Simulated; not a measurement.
# Antifluorite-type Li2O, size series (324 atoms) under strain: runs compared

Aim: relax antifluorite-type Li2O, size series (324 atoms), then change its volume and shape to read moduli from the stress.

Computed with an electronic-structure code: Kohn-Sham DFT, PBE, PAW (set soft_2), plane waves.

**1. The cell as built**

The cell holds 324 atoms: 108 O and 216 Li. Cell: a = 13.830 Å, b = 13.830 Å, c = 13.830 Å, α = 90.0°, β = 90.0°, γ = 90.0°. It derives from Li2O (antifluorite-type), repeated 3×3×3. Antifluorite-type Li2O (a = 4.61 Å), 3 x 3 x 3 conventional cells; every coordinate displaced by a Gaussian of 0.03 Å.

What the set-up can't give: Only the Γ point is sampled.

**2. The reference run**

The reference is a single point at the end of the relaxation.

Every strained cell starts from the geometry of this run, and its atoms are relaxed with the cell held.

Its input, with most atom lines left out:

```yaml
crystal:
  lattice:
    - [13.87714, 8.0e-05, 7.0e-05]
    - [8.0e-05, 13.87724, 0.00038]
    - [7.0e-05, 0.00038, 13.87735]
  atoms:
    - { symbol: O, position: [5.0e-05, 0.99976, 0.9999] }
    - { symbol: Li, position: [0.08347, 0.08332, 0.08347] }
    - { symbol: Li, position: [0.25031, 0.24955, 0.24971] }
    - { symbol: O, position: [0.00012, 0.16635, 0.16654] }
    - { symbol: Li, position: [0.08362, 0.2498, 0.24986] }
    - { symbol: Li, position: [0.25024, 0.08297, 0.08349] }
    - { symbol: O, position: [0.16671, 0.99982, 0.16668] }
    [... atom lines 8 to 324 left out ...]
kpoints:
  mp_grid: { grid: [1, 1, 1] }
hamiltonian:
  xc: pbe
scf:
  occupations: { method: fixed }
output:
  forces: true
  stress: true
  populations: true
  dos:
    method: { smearing: { sigma: 0.08 } }
    de: 0.1
    projected: { site_lists: { Li: [Li], O: [O] } }
  eigenvalues: true
  write_density: true
  write_potential: true
  volumetric_format: npy
  elf: true
```

| Quantity | Value |
| --- | --- |
| free energy per atom | -326.6208 eV/atom |
| r.m.s. force component | 0.00609 eV/Å |
| pressure | 0.01874 GPa |

Filled and empty levels are parted by 4.98 eV at Γ alone; the mesh holds the band edges only if they fold onto it, so the gap at this level can be narrower or closed, while semilocal functionals tend to narrow gaps against experiment.

**3. The runs**

Each row is one run, on 4 threads of Arm Neoverse V2, shared host. The free energy is the program's total, comparable only between runs with the same functional, potentials and atoms.

```tsv
run	atoms	outcome	ionic steps, all passes	free energy (eV)	time	host memory (GiB)
Single point at the start	324	converged	-	-105822.221	75 s	4.5
Cell and atoms relaxed	324	converged	4	-105825.144	5.1 min	4.5
Single point at the relaxed geometry	324	converged	-	-105825.144	3.5 min	4.9
Volume -3 %	324	converged	2	-105824.517	5.1 min	4.8
Volume +3 %	324	converged	2	-105824.590	5.3 min	5.0
Volume -6 %	324	converged	2	-105822.493	4.8 min	4.7
Volume +6 %	324	converged	2	-105823.020	5.4 min	5.1
Volume -10 %	324	converged	2	-105817.271	4.5 min	4.5
Stretched by 1 % along x	324	converged	2	-105824.972	5 min	4.9
Compressed by 1 % along x	324	converged	2	-105824.974	5.2 min	4.9
Sheared by 2 % in xy	324	converged	2	-105824.954	5.1 min	4.9
```

In some runs the program notes that it cut back its work space to fit the memory limit and the SCF threshold is loose for the stress.

**4. Pressure against volume**

Atoms are relaxed at each volume, in the scaled cell.

```tsv
volume change (%)	volume (Å³/atom)	energy change (meV/atom)	pressure (GPa)	largest move on relaxing (Å)	bonds	gap (eV)
-10	7.423	24.30	10.28	0.00	864	5.18
-6	7.753	8.18	5.56	0.00	864	5.10
-3	8.001	1.93	2.59	0.00	864	5.04
+0	8.248	0.00	0.02	-	864	4.98
+3	8.496	1.71	-2.20	0.00	864	4.92
+6	8.743	6.55	-4.12	0.00	864	4.82
```

**5. Uniaxial strain and shear**

Stress (GPa, compression positive) less that of the relaxed cell, atoms relaxed:

```tsv
strain	xx	yy	zz	xy	energy change (meV/atom)
stretched by 1 % along x	-2.002	-0.165	-0.165	0.000	0.53
compressed by 1 % along x	2.059	0.193	0.193	0.000	0.52
sheared by 2 % in xy	0.043	0.043	0.021	-1.105	0.59
```

**6. Outcome**

The bulk modulus, from the slope of pressure against ln V over the three points nearest the relaxed volume, is 79.9 GPa; a quadratic over all points gives a pressure derivative of about 4.1. The gap goes from 5.18 eV at the smallest volume to 4.82 eV at the largest, -2.1 eV per unit of ln V by a straight line, on the run's k-points. In the Cartesian axes of the cell, finite differences give C11 = 203, C12 = 17.9, C13 = 17.9 and C66 = 55.3 GPa (the shear of 2 % is the engineering strain, εxy = 0.01). The mean of C11, C12 and C13, which equals the bulk modulus in a cubic or isotropic solid, is 79.6 GPa: it agrees with the bulk modulus within 10 %.

Caveats: Strains are finite and relaxations stop at the force tolerance of the input, which can leave moduli too stiff; they are those of a static cell at zero temperature. Volumes are changed with the cell's shape held, so in an anisotropic solid the modulus lies over the one under free hydrostatic load. The program notes that the SCF threshold of the relaxations is loose for the stress.

The DFT runs together took 50 min of wall time.

[Logs are printed without paths, hosts, clocks, repeated set-up lines and the standing remarks that a program may print on its own settings, such as how far it seeks lower states.]

[Hosts, paths, dates, database ids (printed as entryN), source tags and the programs' standing remarks are cut or masked in the printed files.]
